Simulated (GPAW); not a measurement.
### STM contrast on 1T-SrBr2 monolayer

The cell holds 3 atoms: 2 Br and 1 Sr. Cell: a = 4.621 Å, b = 4.621 Å, c = 19.115 Å, α = 90.0°, β = 90.0°, γ = 120.0°. Vacuum lies along c.

```yaml
method: GPAW, PAW setups; slab in vacuum (and 1 further level or step)
program: GPAW 26.7.0
settings_of_one_run: mode pw, cutoff 400 eV, PBE, k mesh (9, 9), fermi-dirac smearing, smearing width 0.05 eV, nbands 160, dipole on, probe 5.8 Å, height 3 Å, vac 8 Å, STM (-1, 1) V
cost: 2 runs, 7.9 min in all on 1 thread of Arm Neoverse V1, shared host (the runs of this entry)
notes: The layer’s cell and atoms come from the relaxation; spin-orbit coupling and temperature are left out.
work_function_both_faces_fermi_level_placed_in_the_gap_by_the_smearing: 5.09 eV
ionisation_energy_from_the_upper_face_highest_filled_level_on_the_mesh: 7.49 eV
electron_affinity_from_the_upper_face_lowest_empty_kohn_sham_level_on_the_mesh: 2.49 eV
dipole_along_the_normal: 2.1e-4 e Å
```

With plane waves and PBE the ionisation energy from the upper face is 7.49 eV and the Kohn-Sham electron affinity 2.49 eV. The levels nearest the Fermi level on the mesh lie 5.00 eV apart, so the slab is gapped there: the smearing puts the Fermi level inside the gap, and from either face the ionisation energy is the work function plus 2.4 eV. Both are Kohn-Sham levels on the mesh, and semilocal gaps are too small, so the affinity tends to come out too large and the ionisation energy too small.

[Logs are printed without paths, hosts, clocks, repeated set-up lines and the standing remarks that a program may print on its own settings, such as how far it seeks lower states.]

[Hosts, paths, dates, database ids (printed as entryN), source tags and the programs' standing remarks are cut or masked in the printed files.]
